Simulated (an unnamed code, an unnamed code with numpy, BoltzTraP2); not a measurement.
## K3SeI (invented, antiperovskite type): band edges, effective masses and transport

Aim: where do the bands of K3SeI (invented, antiperovskite type) have their extrema, how heavy are electrons and holes, and what Seebeck coefficient follows?

Program: the unnamed code. Level of theory: DFT PBE, scalar-relativistic, plane waves, PAW. Results are calculated unless marked as measured.

Report form: the programs' logs are mostly left out.

**1. The starting structure**

The structure is cubic, space group Pm-3m (No. 221). The conventional cell has a = 6.720 Å, b = 6.720 Å, c = 6.720 Å, α = 90.00°, β = 90.00°, γ = 90.00°. Nearest to I lie 12 K at 4.75 Å. Nearest to Se lie 6 K at 3.36 Å. Nearest to K lie 2 Se at 3.36 Å. Farther neighbours and most contacts between anions are not listed.

**2. A first look on a coarse mesh**

A cheap first run: it tells metal from semiconductor and sets the mesh and the occupations of what follows.

File input.yaml:

```yaml
crystal:
  lattice:
    - [6.72, 0.0, 0.0]
    - [0.0, 6.72, 0.0]
    - [0.0, 0.0, 6.72]
  atoms:
    - { symbol: I, position: [0.0, 0.0, 0.0] }
    - { symbol: Se, position: [0.5, 0.5, 0.5] }
    - { symbol: K, position: [0.5, 0.5, 0.0] }
    - { symbol: K, position: [0.5, 0.0, 0.5] }
    - { symbol: K, position: [0.0, 0.5, 0.5] }
kpoints:
  mp_grid: { grid: [4, 4, 4] }
hamiltonian:
  xc: pbe
scf:
  occupations: { method: gaussian, width: 0.1 }
output:
  forces: true
  stress: true
  eigenvalues: true
```

The run is started by

```bash
dft run input.yaml --threads 4 --pin off --max-ram 9216MiB --backend cpu --events-out ev --progress --plain --runs-dir out
```

Wall time 1.4 s (4 threads of Arm Neoverse V2, shared host); peak memory 0.64 GiB; 5.1 s of CPU time.

This step gave:

| Item | Value |
| --- | --- |
| free energy | -17600.8331 eV |
| pressure | -1.468 GPa |
| energy per atom | -3520.1666 eV |
| volume per atom | 60.69 Å³ |
| VBM k | 0, 0, 0 |
| CBM k | 0, 0, 0 |
| gap on the ground-state mesh | 1.580 eV |
| direct gap on the ground-state mesh | 1.580 eV |

The cell starts stretched (-1.5 GPa), and the mesh shows a gap of 1.58 eV.

**3. Relaxation, k-mesh 4×4×4**

Gaps and masses hang on the geometry, which is therefore relaxed at this level first.

input.yaml: that of step 2 with these lines changed.

```diff
@@ -16,3 +16,3 @@
 scf:
-  occupations: { method: gaussian, width: 0.1 }
+  occupations: { method: gaussian, width: 0.02 }
 output:
@@ -21 +21,6 @@
   eigenvalues: true
+relax:
+  adjacent_minimum: "off"
+  f_tol: 0.005
+  max_steps: 80
+  cell: { stress_tol: 0.05 }
```

The job ended after 9.5 s (4 threads; peak memory 0.67 GiB).

The steps of the relaxation:

| step | energy less that of the first step (eV) | largest force component (eV/Å) | pressure (GPa) | volume (Å³) |
| --- | --- | --- | --- | --- |
| 1 | 0.0000 | 0.0000 | -1.47 | 303.46 |
| 2 | -0.1163 | 0.0000 | -1.29 | 290.05 |
| 3 | -0.3365 | 0.0000 | -0.29 | 249.55 |
| 4 | -0.3423 | 0.0000 | 0.12 | 239.96 |
| 5 | -0.3431 | 0.0000 | -0.01 | 242.63 |
| 6* | -0.3420 | 0.0000 | -0.01 | 242.63 |

Relaxation steps marked * repeat the geometry before them on a plane-wave basis chosen anew for their cell, so energy and pressure can jump there.

The run keeps the 48 symmetry operations that it works with, so distortions that break them were not tested.

| conventional cell, symmetrised | before | after | change |
| --- | --- | --- | --- |
| a (Å) | 6.720 | 6.237 | -7.2 % |
| b (Å) | 6.720 | 6.237 | -7.2 % |
| c (Å) | 6.720 | 6.237 | -7.2 % |
| volume (Å³/atom) | 60.69 | 48.53 | -20.0 % |

The relaxed structure:

```cif
data_structure
_symmetry_space_group_name_H-M 'P 1'
_symmetry_Int_Tables_number 1
_cell_length_a 6.2371
_cell_length_b 6.2371
_cell_length_c 6.2371
_cell_angle_alpha 90.000
_cell_angle_beta 90.000
_cell_angle_gamma 90.000
_cell_volume 242.63
loop_
_atom_site_label
_atom_site_type_symbol
_atom_site_fract_x
_atom_site_fract_y
_atom_site_fract_z
_atom_site_occupancy
I1 I 0.00000 0.00000 0.00000 1
Se2 Se 0.50000 0.50000 0.50000 1
K3 K 0.50000 0.50000 0.00000 1
K4 K 0.50000 0.00000 0.50000 1
K5 K 0.00000 0.50000 0.50000 1
```

Numbers from this step:

* free energy: -17601.1751 eV
* pressure: -0.007924 GPa
* energy per atom: -3520.2350 eV
* volume per atom: 48.53 Å³
* gap on the ground-state mesh: 1.704 eV
* direct gap on the ground-state mesh: 1.704 eV

The relaxation ends with a pressure of -0.01 GPa.

**4. Relaxation, k-mesh 6×6×6**

This relaxation starts from the cell in which the run before ended, with a plane-wave basis chosen for that cell.

input.yaml: that of step 3 with these lines changed.

```diff
@@ -2,5 +2,5 @@
   lattice:
-    - [6.72, 0.0, 0.0]
-    - [0.0, 6.72, 0.0]
-    - [0.0, 0.0, 6.72]
+    - [6.237098625, 0.0, 0.0]
+    - [0.0, 6.237098625, 0.0]
+    - [0.0, 0.0, 6.237098625]
   atoms:
@@ -12,3 +12,3 @@
 kpoints:
-  mp_grid: { grid: [4, 4, 4] }
+  mp_grid: { grid: [6, 6, 6] }
 hamiltonian:
```

Wall time 5 s (4 threads); peak memory 0.66 GiB; 19 s of CPU time.

Little changed from the start: no atom moved by 0.005 Å and no cell edge by 0.1 %.

Numbers from this step:

```
free energy     : -17601.1756 eV
pressure        : -0.008981 GPa
energy per atom : -3520.2351 eV
```

**5. Tighter thresholds**

The runs that follow take small differences, which need a base closer to rest than an ordinary relaxation gives.

input.yaml, the sections that differ from step 4:

```yaml
scf:
  occupations: { method: fixed }
output:
  forces: true
  stress: true
  eigenvalues: true
  write_density: true
  write_potential: true
  elf: true
  volumetric_format: npy
relax:
  adjacent_minimum: "off"
  f_tol: 0.001
  max_steps: 60
  cell: { stress_tol: 0.01 }
# crystal, kpoints, hamiltonian: as in step 4
```

Run time: 5.7 s. Hardware: 4 threads; peak memory 0.65 GiB; 22 s of CPU time.

Little changed from the start: no atom moved by 0.005 Å and no cell edge by 0.1 %.

Numbers from this step:

```
pressure : -0.008980 GPa
```

Valence density in the ac plane at fractional y = 0.500, with atoms of Se and K within 0.2 Å of it. It is the smooth field of the valence electrons, not physical close to the nuclei.

Values in e/Å³, 9 rows by 16 columns, each cell a mean:
```
 0  0  0  0  0  0  1  3  3  2  1  0  0  0  0  0
 0  0  0  0  0  0  0  0  0  0  0  0  0  0  0  0
 0  0  0  0  0  0  0  0  0  0  0  0  0  0  0  0
 2  1  0  0  0  0  1  4  6  2  0  0  0  0  1  2
 4  3  1  0  0  0  2 16 27  6  1  0  0  0  2  4
 1  1  0  0  0  0  1  1  2  1  0  0  0  0  0  1
 0  0  0  0  0  0  0  0  0  0  0  0  0  0  0  0
 0  0  0  0  0  0  0  1  1  0  0  0  0  0  0  0
 0  0  0  0  0  0  2  3  4  3  1  0  0  0  0  0
```
Columns run along a (6.2 Å), rows up along c (6.2 Å). Atoms in or near the plane, at fractional coordinates: Se at (0.50, 0.50), K at (0.50, 0.00), K at (0.00, 0.50).

Electrostatic potential energy in the ac plane at fractional y = 0.500, with atoms of Se and K within 0.2 Å of it. With pseudopotentials it is smooth inside the atoms' cores, unlike the true potential.

Ten even steps from '0' (-43 eV) to '9' (6 eV), each cell a mean:
```
99999861003799999
99999985336899999
99999998788999999
99999999999999999
99999999999999999
78999998789999987
24799985556999863
01689966875899830
00589966885799730
03799975665899851
57899997668999986
88999999999999998
99999999999999999
99999999889999999
99999987567999999
99999873014899999
99999850002799999
```
Columns run along a (6.2 Å; values clipped at the 3rd and 97th percentile), rows up along c (6.2 Å). Atoms in or near the plane, at fractional coordinates: Se at (0.50, 0.50), K at (0.50, 0.00), K at (0.00, 0.50).

ELF in the ac plane at fractional y = 0.500, with atoms of Se and K within 0.2 Å of it. It is the smooth field of the valence electrons, not physical close to the nuclei.

Values, 9 rows by 16 columns, each cell a mean:
```
0.00 0.00 0.00 0.01 0.08 0.49 0.81 0.83 0.80 0.85 0.69 0.25 0.02 0.00 0.00 0.00
0.01 0.00 0.01 0.02 0.04 0.08 0.19 0.32 0.35 0.26 0.12 0.05 0.03 0.01 0.00 0.01
0.39 0.26 0.06 0.05 0.35 0.56 0.59 0.59 0.59 0.59 0.58 0.49 0.16 0.03 0.15 0.34
0.83 0.82 0.49 0.07 0.42 0.77 0.79 0.68 0.63 0.75 0.80 0.68 0.15 0.20 0.73 0.84
0.68 0.86 0.71 0.11 0.41 0.78 0.75 0.37 0.22 0.60 0.80 0.69 0.14 0.36 0.86 0.78
0.81 0.73 0.34 0.06 0.42 0.76 0.79 0.76 0.74 0.79 0.79 0.66 0.16 0.13 0.58 0.79
0.19 0.11 0.02 0.05 0.26 0.38 0.39 0.39 0.39 0.39 0.39 0.34 0.14 0.02 0.05 0.16
0.00 0.00 0.01 0.01 0.03 0.13 0.37 0.53 0.57 0.47 0.24 0.06 0.02 0.01 0.00 0.00
0.00 0.00 0.00 0.01 0.12 0.60 0.86 0.80 0.72 0.86 0.78 0.34 0.03 0.00 0.00 0.00
```
Columns run along a (6.2 Å), rows up along c (6.2 Å). Atoms in or near the plane, at fractional coordinates: Se at (0.50, 0.50), K at (0.50, 0.00), K at (0.00, 0.50).

**6. Band mesh and path**

Transport needs the bands over the whole zone. They are solved at fixed density on 8×8×8 points, with empty bands.

input.yaml, the sections that differ from step 5:

```yaml
kpoints:
  mp_grid: { grid: [6, 6, 6] }
  band_path:
    path:
      - [[0.0, 0.0, 0.0], [0.0, 0.5, 0.0], [0.5, 0.5, 0.0], [0.0, 0.0, 0.0], [0.5, 0.5, 0.5], [0.0, 0.5, 0.0]]
      - [[0.5, 0.5, 0.5], [0.5, 0.5, 0.0]]
    npoints: 8
scf:
  occupations: { method: gaussian, width: 0.01 }
  n_extra_bands: 11
output:
  eigenvalues: true
  boltztrap: { nscf_kmesh: [8, 8, 8] }
checkpoint:
  read: start.run
  write: ck
  compress: false
  write_wavefunctions: false
  write_every: 100000
# crystal, hamiltonian: as in step 5
# relax: removed
```

Run time: 7.7 s. Hardware: 4 threads; peak memory 0.63 GiB; 29 s of CPU time.

This step gave:

* free energy: -17601.1757 eV

The electronic bands at the labelled points (eV, zero at the Fermi level of the run; v1 is the highest filled band, c1 the lowest empty one):

| point | v4 | v3 | v2 | v1 | c1 | c2 | c3 | c4 |
| --- | --- | --- | --- | --- | --- | --- | --- | --- |
| Γ | -2.42 | -0.85 | -0.85 | -0.85 | 0.85 | 2.72 | 2.72 | 3.72 |
| halfway | -2.42 | -1.24 | -0.90 | -0.90 | 1.40 | 2.98 | 2.98 | 3.89 |
| X | -2.42 | -1.55 | -0.95 | -0.95 | 2.24 | 2.72 | 3.38 | 4.17 |
| halfway | -2.42 | -1.48 | -1.22 | -0.97 | 2.46 | 2.81 | 3.61 | 4.00 |
| M | -2.42 | -1.44 | -1.44 | -0.99 | 2.69 | 2.82 | 3.85 | 3.85 |
| halfway | -2.42 | -1.27 | -1.17 | -0.94 | 1.78 | 3.12 | 3.30 | 3.82 |
| Γ | -2.42 | -0.85 | -0.85 | -0.85 | 0.85 | 2.72 | 2.72 | 3.72 |
| halfway | -2.51 | -1.25 | -1.24 | -1.24 | 2.13 | 3.47 | 3.47 | 3.73 |
| R | -2.54 | -1.61 | -1.61 | -1.61 | 3.46 | 3.46 | 3.46 | 3.82 |
| halfway | -2.48 | -1.50 | -1.30 | -1.24 | 2.76 | 3.01 | 3.77 | 3.83 |
| X | -2.42 | -1.55 | -0.95 | -0.95 | 2.24 | 2.72 | 3.38 | 4.17 |
| jump to R | -2.54 | -1.61 | -1.61 | -1.61 | 3.46 | 3.46 | 3.46 | 3.82 |
| halfway | -2.48 | -1.52 | -1.52 | -1.32 | 3.09 | 3.17 | 3.62 | 3.62 |
| M | -2.42 | -1.44 | -1.44 | -0.99 | 2.69 | 2.82 | 3.85 | 3.85 |

On this path the gap is direct, 1.70 eV, with the valence top at Γ and the conduction bottom at Γ.

**7. Curvature at the band edges**

Central differences along 13 directions give the curvature at each extremum. Two step lengths are used, which the caption names.

input.yaml, the sections that differ from step 6:

```yaml
kpoints:
  mp_grid: { grid: [6, 6, 6] }
output:
  eigenvalues: true
  eigenstates:
    kpoints:
      - [0.0, 0.0, 0.0]
      - [0.007941321, 0.0, 0.0]
      - [0.0, 0.007941321, 0.0]
      - [0.0, 0.0, 0.007941321]
      - [0.005615362, 0.005615362, 0.0]
      - [0.005615362, -0.005615362, 0.0]
      - [0.005615362, 0.0, 0.005615362]
      - [0.005615362, 0.0, -0.005615362]
      [... 98 more points cut here ...]
# crystal, hamiltonian, scf, checkpoint: as in step 6
```

Run time: 12 s. Hardware: 4 threads; peak memory 0.82 GiB.

Numbers from this step:

```
gap                             : 1.704 eV
least direct gap at the extrema : 1.704 eV
```

Principal masses from central differences at 0.008 and 0.03 1/Å; none where several bands meet, where no mass tensor could be fitted or where the gap at the point is too small for a parabola. Band extrema:

| band | point | k1 | k2 | k3 | valleys in the zone | degeneracy | E - E_VBM (eV) | direct gap there (eV) | m1 (m_e) | m2 (m_e) | m3 (m_e) | DOS mass of one valley (m_e) | conductivity mass (m_e) | non-parabolicity (1/eV) |
| --- | --- | --- | --- | --- | --- | --- | --- | --- | --- | --- | --- | --- | --- | --- |
| conduction | Γ | 0 | 0 | 0 | 1 | 1 | 1.704 | 1.704 | 0.351 | 0.351 | 0.351 | 0.351 | 0.351 | - |
| valence | Γ | 0 | 0 | 0 | 1 | 3 | 0 | 1.704 | - | - | - | - | - | - |

Cartesian directions of the cell. Directional masses, by row:

| band | point | branch from the edge | offset from the edge (eV) | m along 100 (m_e) | m along 010 (m_e) | m along 001 (m_e) | m along 110 (m_e) | m along 101 (m_e) | m along 011 (m_e) | m along 111 (m_e) |
| --- | --- | --- | --- | --- | --- | --- | --- | --- | --- | --- |
| conduction | Γ | 1 | 0 | 0.351 | 0.351 | 0.351 | 0.351 | 0.351 | 0.351 | 0.351 |
| valence | Γ | 1 | 0 | 3.93 | 3.93 | 3.93 | 3.93 | 3.93 | 3.93 | 1.46 |
| valence | Γ | 2 | 0 | 3.93 | 3.93 | 3.93 | 1.11 | 1.11 | 1.11 | 1.46 |
| valence | Γ | 3 | 0 | 0.43 | 0.43 | 0.43 | 0.595 | 0.595 | 0.595 | 0.688 |

Band alignment, in eV, zero at the valence-band maximum:

|  | energy (eV) |
| --- | --- |
| conduction Γ | 1.70 |
| valence Γ | 0.00 |
| valence Γ | 0.00 |
| valence Γ | 0.00 |

The refined gap is 1.704 eV, within a few meV of the value on the ground-state mesh. The valence top is threefold here, which spin–orbit coupling would split.

**8. Boltzmann transport at constant relaxation time**

Boltzmann transport with one relaxation time: doping only moves the chemical potential, and τ drops out of the Seebeck and Hall coefficients.

This step: DFT PBE, scalar-relativistic, plane waves, PAW (unnamed code with numpy post-processing).

This step gave:

```
hole density-of-states mass at 300 K     : 5.09 m_e, all valleys
electron density-of-states mass at 300 K : 0.374 m_e, all valleys; rough where light
gap used                                 : 1.704 eV
```

Rigid bands, constant relaxation time; rows that the mesh does not resolve are left out; x, y and z agree. Transport, by row, the first 40 of 48 rows:

| T (K) | doping (cm^-3, + holes) | mu - E_VBM (eV) | S x (uV/K) | sigma/tau x (1/(Ω m s)) | kappa_e/tau x (W/(m K s)) | S² sigma/tau x (W/(m K² s)) | R_H, B along z (cm³/C) | Lorenz number (1e-8 V²/K²) | conductivity mass (m_e) | minority/majority carriers | mean S with tau ~ 1/DOS (uV/K) |
| --- | --- | --- | --- | --- | --- | --- | --- | --- | --- | --- | --- |
| 300 | -1.00e21 | 2.464 | -14.3 | 4.49e19 | 3.29e14 | 9.14e9 | -0.00624 | 2.44 | 0.627 | 1.20e-42 | -3 |
| 300 | -3.00e20 | 2.097 | -26.1 | 1.78e19 | 1.28e14 | 1.21e10 | -0.0208 | 2.4 | 0.476 | 5.70e-36 | -9.6 |
| 300 | -1.00e20 | 1.903 | -51.9 | 6.78e18 | 4.71e13 | 1.82e10 | -0.0625 | 2.31 | 0.416 | 3.00e-32 | -27.3 |
| 300 | -3.00e19 | 1.791 | -106.3 | 2.16e18 | 1.38e13 | 2.45e10 | -0.208 | 2.12 | 0.391 | 7.90e-30 | -69.4 |
| 300 | -1.00e19 | 1.734 | -179.4 | 7.34e17 | 4.33e12 | 2.36e10 | -0.626 | 1.97 | 0.384 | 2.10e-28 | -136.3 |
| 300 | -3.00e18 | 1.692 | -274.2 | 2.21e17 | 1.26e12 | 1.66e10 | -2.09 | 1.89 | 0.382 | 3.60e-27 | -227.6 |
| 300 | -1.00e18 | 1.661 | -366.1 | 7.39e16 | 4.14e11 | 9.91e9 | -6.27 | 1.87 | 0.381 | 3.60e-26 | -318.2 |
| 300 | -1.00e17 | 1.6 | -563.2 | 7.40e15 | 4.11e10 | 2.35e9 | -62.7 | 1.85 | 0.381 | 3.80e-24 | -514.6 |
| 300 | 1.00e17 | 0.206 | 915.8 | 1.54e15 | 9.22e9 | 1.29e9 | 33.6 | 2 | 1.84 | 3.90e-24 | 838.7 |
| 300 | 1.00e18 | 0.1464 | 717.4 | 1.54e16 | 9.22e10 | 7.90e9 | 3.36 | 2 | 1.84 | 3.90e-26 | 640.3 |
| 300 | 3.00e18 | 0.118 | 622.8 | 4.60e16 | 2.76e11 | 1.79e10 | 1.12 | 2 | 1.84 | 4.30e-27 | 545.7 |
| 300 | 1.00e19 | 0.0866 | 519.3 | 1.54e17 | 9.22e11 | 4.14e10 | 0.333 | 2 | 1.84 | 3.80e-28 | 442.2 |
| 300 | 3.00e19 | 0.0577 | 425.4 | 4.60e17 | 2.77e12 | 8.33e10 | 0.109 | 2 | 1.84 | 4.20e-29 | 348.2 |
| 300 | 1.00e20 | 0.0246 | 324.5 | 1.53e18 | 9.22e12 | 1.61e11 | 0.031 | 2.01 | 1.84 | 3.50e-30 | 247.2 |
| 300 | 3.00e20 | -0.0089 | 237.5 | 4.54e18 | 2.73e13 | 2.56e11 | 0.00884 | 2.01 | 1.86 | 3.20e-31 | 161.1 |
| 300 | 1.00e21 | -0.0543 | 155.3 | 1.44e19 | 8.41e13 | 3.47e11 | 0.00164 | 1.95 | 1.96 | 1.60e-32 | 93.5 |
| 600 | -1.00e21 | 2.459 | -28.4 | 4.48e19 | 6.50e14 | 3.61e10 | -0.00626 | 2.42 | 0.629 | 2.20e-21 | -6.4 |
| 600 | -3.00e20 | 2.089 | -52.2 | 1.75e19 | 2.42e14 | 4.76e10 | -0.0209 | 2.3 | 0.484 | 9.40e-18 | -21.5 |
| 600 | -1.00e20 | 1.891 | -98.5 | 6.62e18 | 8.41e13 | 6.42e10 | -0.0627 | 2.12 | 0.426 | 1.30e-15 | -58.3 |
| 600 | -3.00e19 | 1.766 | -176.4 | 2.09e18 | 2.44e13 | 6.51e10 | -0.209 | 1.94 | 0.404 | 4.90e-14 | -127.8 |
| 600 | -1.00e19 | 1.689 | -262 | 7.09e17 | 7.92e12 | 4.87e10 | -0.626 | 1.86 | 0.398 | 6.50e-13 | -210.3 |
| 600 | -3.00e18 | 1.619 | -362.4 | 2.14e17 | 2.35e12 | 2.81e10 | -2.09 | 1.83 | 0.396 | 8.40e-12 | -309.4 |
| 600 | -1.00e18 | 1.56 | -456.1 | 7.13e16 | 7.80e11 | 1.48e10 | -6.26 | 1.82 | 0.395 | 7.80e-11 | -402.6 |
| 600 | -1.00e17 | 1.44 | -654.1 | 7.14e15 | 7.79e10 | 3.05e9 | -62.6 | 1.82 | 0.395 | 8.00e-9 | -600.4 |
| 600 | 1.00e17 | 0.476 | 1004 | 1.34e15 | 1.08e10 | 1.35e9 | 17.3 | 1.35 | 2.11 | 8.00e-9 | 964.2 |
| 600 | 1.00e18 | 0.357 | 805.5 | 1.34e16 | 1.08e11 | 8.68e9 | 1.73 | 1.35 | 2.11 | 8.00e-11 | 765.8 |
| 600 | 3.00e18 | 0.3001 | 710.8 | 4.01e16 | 3.25e11 | 2.03e10 | 0.575 | 1.35 | 2.11 | 8.90e-12 | 671.2 |
| 600 | 1.00e19 | 0.2378 | 607.1 | 1.34e17 | 1.08e12 | 4.93e10 | 0.172 | 1.35 | 2.11 | 8.00e-13 | 567.7 |
| 600 | 3.00e19 | 0.1807 | 512.6 | 4.01e17 | 3.25e12 | 1.05e11 | 0.0569 | 1.35 | 2.11 | 8.80e-14 | 473.5 |
| 600 | 1.00e20 | 0.1174 | 409.3 | 1.33e18 | 1.08e13 | 2.23e11 | 0.0166 | 1.35 | 2.11 | 7.80e-15 | 371.7 |
| 600 | 3.00e20 | 0.0577 | 315.9 | 3.96e18 | 3.20e13 | 3.95e11 | 0.00517 | 1.34 | 2.13 | 8.20e-16 | 282.5 |
| 600 | 1.00e21 | -0.0145 | 215.4 | 1.28e19 | 1.03e14 | 5.96e11 | 0.00125 | 1.34 | 2.19 | 6.10e-17 | 196.1 |
| 900 | -1.00e21 | 2.45 | -42.3 | 4.44e19 | 9.47e14 | 7.97e10 | -0.00628 | 2.37 | 0.634 | 3.60e-14 | -10.1 |
| 900 | -3.00e20 | 2.077 | -77.5 | 1.71e19 | 3.39e14 | 1.03e11 | -0.021 | 2.2 | 0.495 | 1.50e-11 | -35.4 |
| 900 | -1.00e20 | 1.87 | -136.9 | 6.39e18 | 1.15e14 | 1.20e11 | -0.063 | 2 | 0.441 | 6.30e-10 | -87.8 |
| 900 | -3.00e19 | 1.725 | -224.3 | 2.01e18 | 3.38e13 | 1.01e11 | -0.21 | 1.87 | 0.421 | 1.40e-8 | -170.1 |
| 900 | -1.00e19 | 1.624 | -313.8 | 6.79e17 | 1.11e13 | 6.68e10 | -0.629 | 1.82 | 0.415 | 1.50e-7 | -257.7 |
| 900 | -3.00e18 | 1.524 | -415.6 | 2.05e17 | 3.33e12 | 3.54e10 | -2.1 | 1.81 | 0.413 | 1.80e-6 | -358.9 |
| 900 | -1.00e18 | 1.438 | -509.7 | 6.83e16 | 1.11e12 | 1.77e10 | -6.29 | 1.8 | 0.412 | 1.70e-5 | -452.8 |
| 900 | -1.00e17 | 1.258 | -707.1 | 6.85e15 | 1.20e11 | 3.42e9 | -62.7 | 1.95 | 0.412 | 0.0017 | -650.7 |

Mean of the diagonal. Table of Seebeck coefficient by p-type doping:

| p-type doping (cm^-3) | 300 K (μV/K) | 600 K (μV/K) | 900 K (μV/K) |
| --- | --- | --- | --- |
| 1.0e17 | 916 | 1004 | 1011 |
| 1.0e18 | 717 | 806 | 834 |
| 3.0e18 | 623 | 711 | 740 |
| 1.0e19 | 519 | 607 | 636 |
| 3.0e19 | 425 | 513 | 542 |
| 1.0e20 | 324 | 409 | 438 |
| 3.0e20 | 238 | 316 | 343 |
| 1.0e21 | 155 | 215 | 239 |

(Part 1 of 2 ends here.)

[Launcher and loader lines and one remark on files are left out of these logs.]

[Logs are printed without paths, hosts, clocks, repeated set-up lines and the standing remarks that a program may print on its own settings, such as how far it seeks lower states.]

[Hosts, paths, dates, database ids (printed as entryN), source tags and the programs' standing remarks are cut or masked in the printed files.]
